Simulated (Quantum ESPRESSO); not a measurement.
## Cr3GaN: which magnetic order is lowest

Does Cr3GaN prefer parallel or opposed moments, or none?

Program: Quantum ESPRESSO 7.5. Level of theory: LDA; plane waves with GBRV 1.5 LDA potentials, no spin-orbit coupling. Results are calculated unless marked as measured.

### 1. The starting structure

Symmetry: Pm-3m, No. 221, cubic system. Conventional cell: a = 3.829 Å, b = 3.829 Å, c = 3.829 Å, α = 90.00°, β = 90.00°, γ = 90.00°. Nearest to Cr lie 2 N at 1.91 Å. Nearest to Ga lie 12 Cr at 2.71 Å. N has 6 Cr at 1.91 Å nearest. Farther neighbours and most contacts between anions are not listed.

The cell comes from Materials Project 2023-11-01, a database of computed structures, and need not be the stable phase.

### 2. Run 1 (ferro +++)

The signs are those of the starting moments on the seeded atoms, the atoms that are given a moment.

File pw.in:

```
&CONTROL
  calculation = 'scf'
  prefix = 'pwscf'
  outdir = './tmp'
  pseudo_dir = './pseudo'
  disk_io = 'nowf'
/
&SYSTEM
  ibrav = 0
  nat = 5
  ntyp = 3
  ecutwfc = 40
  ecutrho = 280
  nbnd = 47
  occupations = 'smearing'
  smearing = 'fd'
  degauss = 0.00734986
  nspin = 2
  starting_magnetization(1) = 0.1786
  starting_magnetization(2) = 0
  starting_magnetization(3) = 0
/
&ELECTRONS
  conv_thr = 1d-08
  electron_maxstep = 150
  mixing_beta = 0.3
/
ATOMIC_SPECIES
Cr     51.9961 cr_lda_v1.5.uspp.F.UPF
Ga     69.7230 ga_lda_v1.4.uspp.F.UPF
N      14.0070 n_lda_v1.2.uspp.F.UPF
CELL_PARAMETERS bohr
   7.2361430559    0.0000000000    0.0000000000
   0.0000000000    7.2361430559    0.0000000000
   0.0000000000    0.0000000000    7.2361430559
ATOMIC_POSITIONS crystal
Cr      0.5000000000    0.0000000000    0.5000000000
Cr      0.0000000000    0.5000000000    0.5000000000
Cr      0.5000000000    0.5000000000    0.0000000000
Ga      0.0000000000    0.0000000000    0.0000000000
N       0.5000000000    0.5000000000    0.5000000000
K_POINTS automatic
8 8 8 0 0 0
```

The run is started by

```console
OMP_NUM_THREADS=1 mpirun -n 2 pw.x -nk 2 -in pw.in > pw.out
```

The log of the run:

```text
Program PWSCF v.7.5 starts

     Message from routine setup:
     using ibrav=0 with symmetry is DISCOURAGED, use correct ibrav instead

     K-points division:     npool     =       2
     Subspace diagonalization in iterative solution of the eigenvalue problem:

     G-vector sticks info
     --------------------
     sticks:   dense  smooth     PW     G-vecs:    dense   smooth      PW
     Sum        1177     673    213                30047    13037    2301

     Using Slab Decomposition

     bravais-lattice index     =            0
     lattice parameter (alat)  =       7.2361  a.u.
     unit-cell volume          =     378.8972 (a.u.)^3
     number of atoms/cell      =            5
     number of atomic types    =            3
     number of electrons       =        66.00
     number of Kohn-Sham states=           47
     kinetic-energy cutoff     =      40.0000  Ry
     charge density cutoff     =     280.0000  Ry
     scf convergence threshold =      1.0E-08
     mixing beta               =       0.3000
     number of iterations used =            8  plain     mixing
     Exchange-correlation= SLA  PZ   NOGX NOGC
                           (   1   1   0   0   0   0   0)

     celldm(1)=   7.236143  celldm(2)=   0.000000  celldm(3)=   0.000000
     celldm(4)=   0.000000  celldm(5)=   0.000000  celldm(6)=   0.000000

     crystal axes: (cart. coord. in units of alat)
               a(1) = (   1.000000   0.000000   0.000000 )
               a(2) = (   0.000000   1.000000   0.000000 )
               a(3) = (   0.000000   0.000000   1.000000 )

     reciprocal axes: (cart. coord. in units 2 pi/alat)
               b(1) = (  1.000000  0.000000  0.000000 )
               b(2) = (  0.000000  1.000000  0.000000 )
               b(3) = (  0.000000  0.000000  1.000000 )

     PseudoPot. # 1 for Cr read from file:
     cr_lda_v1.5.uspp.F.UPF
     Pseudo is Ultrasoft + core correction, Zval = 14.0
     Generated by new atomic code, or converted to UPF format
     Using radial grid of  857 points,  6 beta functions with:
                l(1) =   0
                l(2) =   0
                l(3) =   1
                l(4) =   1
                l(5) =   2
                l(6) =   2
     Q(r) pseudized with  8 coefficients,  rinner =    0.950   0.950   0.950
                                                       0.950   0.950

     PseudoPot. # 2 for Ga read from file:
     ga_lda_v1.4.uspp.F.UPF
     Pseudo is Ultrasoft + core correction, Zval = 19.0
     Generated by new atomic code, or converted to UPF format
     Using radial grid of  871 points,  6 beta functions with:
                l(1) =   0
                l(2) =   0
                l(3) =   1
                l(4) =   1
                l(5) =   2
                l(6) =   2
     Q(r) pseudized with  8 coefficients,  rinner =    1.250   1.250   1.250
                                                       1.250   1.250

     PseudoPot. # 3 for N  read from file:
     n_lda_v1.2.uspp.F.UPF
     Pseudo is Ultrasoft + core correction, Zval =  5.0
     Generated by new atomic code, or converted to UPF format
     Using radial grid of  729 points,  4 beta functions with:
                l(1) =   0
                l(2) =   0
                l(3) =   1
                l(4) =   1
     Q(r) pseudized with  8 coefficients,  rinner =    0.900   0.900   0.900

     atomic species   valence    mass     pseudopotential
     Cr               14.00    51.99610     Cr( 1.00)
     Ga               19.00    69.72300     Ga( 1.00)
     N                 5.00    14.00700     N ( 1.00)

     Starting magnetic structure
     atomic species   magnetization
     Cr              0.179
     Ga              0.000
     N               0.000

     48 Sym. Ops., with inversion, found

   Cartesian axes

     site n.     atom                  positions (alat units)
         1        Cr     tau(   1) = (   0.5000000   0.0000000   0.5000000  )
         2        Cr     tau(   2) = (   0.0000000   0.5000000   0.5000000  )
         3        Cr     tau(   3) = (   0.5000000   0.5000000   0.0000000  )
         4        Ga     tau(   4) = (   0.0000000   0.0000000   0.0000000  )
         5        N      tau(   5) = (   0.5000000   0.5000000   0.5000000  )

     number of k points=    35  Fermi-Dirac smearing, width (Ry)=  0.0073
                       cart. coord. in units 2pi/alat
        k(    1) = (   0.0000000   0.0000000   0.0000000), wk =   0.0019531
        k(    2) = (   0.0000000   0.0000000   0.1250000), wk =   0.0117188
        k(    3) = (   0.0000000   0.0000000   0.2500000), wk =   0.0117188
        k(    4) = (   0.0000000   0.0000000   0.3750000), wk =   0.0117188
        k(    5) = (   0.0000000   0.0000000  -0.5000000), wk =   0.0058594
        [... 30 further k-points ...]

     Dense  grid:    30047 G-vectors     FFT dimensions: (  40,  40,  40)

     Smooth grid:    13037 G-vectors     FFT dimensions: (  30,  30,  30)

     Check: negative core charge=   -0.000007
     Generating pointlists ...
     new r_m :   0.2063 (alat units)  1.4925 (a.u.) for type    1
     new r_m :   0.2917 (alat units)  2.1106 (a.u.) for type    2
     new r_m :   0.2063 (alat units)  1.4925 (a.u.) for type    3

     Initial potential from superposition of free atoms

     starting charge      62.0000, renormalised to      66.0000

     negative rho (up, down):  2.600E-03 1.807E-03
     Starting wfcs are   46 randomized atomic wfcs +    1 random wfcs

     Self-consistent Calculation

     iteration #  1     ecut=    40.00 Ry     beta= 0.30
     Davidson diagonalization with overlap
     ethr =  1.00E-02,  avg # of iterations =  4.7

     negative rho (up, down):  1.858E-03 2.248E-03

     total energy              =    -931.70807935 Ry
     estimated scf accuracy    <      72.59955561 Ry

     total magnetization       =     2.86 Bohr mag/cell
     absolute magnetization    =     3.72 Bohr mag/cell

     iteration #  2     ecut=    40.00 Ry     beta= 0.30
     Davidson diagonalization with overlap
     ethr =  1.00E-02,  avg # of iterations =  2.9

     negative rho (up, down):  2.364E-03 2.873E-03

     total energy              =    -960.47277963 Ry
     estimated scf accuracy    <      29.83490290 Ry

     total magnetization       =     1.66 Bohr mag/cell
     absolute magnetization    =     1.78 Bohr mag/cell

     iteration #  3     ecut=    40.00 Ry     beta= 0.30
     Davidson diagonalization with overlap
     ethr =  1.00E-02,  avg # of iterations =  2.3

     negative rho (up, down):  1.725E-03 3.133E-03

     total energy              =    -961.94485706 Ry
     estimated scf accuracy    <       3.76194871 Ry

     total magnetization       =     3.98 Bohr mag/cell
     absolute magnetization    =     4.24 Bohr mag/cell

     [... further iterations left out ...]

     iteration # 16     ecut=    40.00 Ry     beta= 0.30
     Davidson diagonalization with overlap
     ethr =  3.66E-10,  avg # of iterations =  4.4

     negative rho (up, down):  1.969E-03 1.965E-03

     total energy              =    -961.72687562 Ry
     estimated scf accuracy    <       0.00000012 Ry

     total magnetization       =     0.00 Bohr mag/cell
     absolute magnetization    =     0.01 Bohr mag/cell

     iteration # 17     ecut=    40.00 Ry     beta= 0.30
     Davidson diagonalization with overlap
     ethr =  1.77E-10,  avg # of iterations =  2.2

     negative rho (up, down):  1.966E-03 1.967E-03

     total energy              =    -961.72687597 Ry
     estimated scf accuracy    <       0.00000003 Ry

     total magnetization       =    -0.00 Bohr mag/cell
     absolute magnetization    =     0.00 Bohr mag/cell

     iteration # 18     ecut=    40.00 Ry     beta= 0.30
     Davidson diagonalization with overlap
     ethr =  5.03E-11,  avg # of iterations =  2.0

     negative rho (up, down):  1.966E-03 1.967E-03

     total energy              =    -961.72687602 Ry
     estimated scf accuracy    <       0.00000002 Ry

     total magnetization       =     0.00 Bohr mag/cell
     absolute magnetization    =     0.00 Bohr mag/cell

     iteration # 19     ecut=    40.00 Ry     beta= 0.30
     Davidson diagonalization with overlap
     ethr =  2.51E-11,  avg # of iterations =  1.5

     negative rho (up, down):  1.966E-03 1.967E-03

     Magnetic moment per site  (integrated on atomic sphere of radius R)
     atom   1 (R=0.206)  charge= 10.7873  magn=  0.0001
     atom   2 (R=0.206)  charge= 10.7873  magn=  0.0001
     atom   3 (R=0.206)  charge= 10.7873  magn=  0.0001
     atom   4 (R=0.292)  charge= 17.6793  magn= -0.0000
     atom   5 (R=0.206)  charge=  4.2794  magn= -0.0000

     End of self-consistent calculation

     [... lines left out ...]
     the Fermi energy is    17.0095 ev

!    total energy              =    -961.72687602 Ry
     estimated scf accuracy    <          8.3E-10 Ry
     smearing contrib. (-TS)   =      -0.01328583 Ry
     internal energy E=F+TS    =    -961.71359019 Ry

     The total energy is F=E-TS. E is the sum of the following terms:
     one-electron contribution =    -494.09996470 Ry
     hartree contribution      =     283.84354825 Ry
     xc contribution           =    -119.77579355 Ry
     ewald contribution        =    -631.68138020 Ry

     total magnetization       =     0.00 Bohr mag/cell
     absolute magnetization    =     0.00 Bohr mag/cell

     convergence has been achieved in  19 iterations

=------------------------------------------------------------------------------=
   JOB DONE.
=------------------------------------------------------------------------------=
```

The job ended after 87 s (2 MPI ranks of Arm Neoverse V1, shared host; peak memory 0.32 GiB; 2.9 min of CPU time).

Spin moment in the atom's sphere by atom:

```csv
atom,spin moment in the atom's sphere (μB)
Cr1,0.0001
Cr2,0.0001
Cr3,0.0001
Ga4,0.0000
N5,0.0000
```

Read from the output:

```
smearing term TS       : 0.1808 eV
magnetization          : 0 μB
absolute magnetization : 0 μB
final state            : non-magnetic
```

(Continued in part 2 of 2.)

[Logs and program files are shortened in this print: banners, set-up blocks, solver, clock and traceback lines can be left out without a mark of their own.]

[Logs are printed without paths, hosts, clocks, repeated set-up lines and the standing remarks that a program may print on its own settings, such as how far it seeks lower states.]

[Hosts, paths, dates, database ids (printed as entryN), source tags and the programs' standing remarks are cut or masked in the printed files.]

[Where a cell is said to come from a database of computed structures, the database is the Materials Project.]
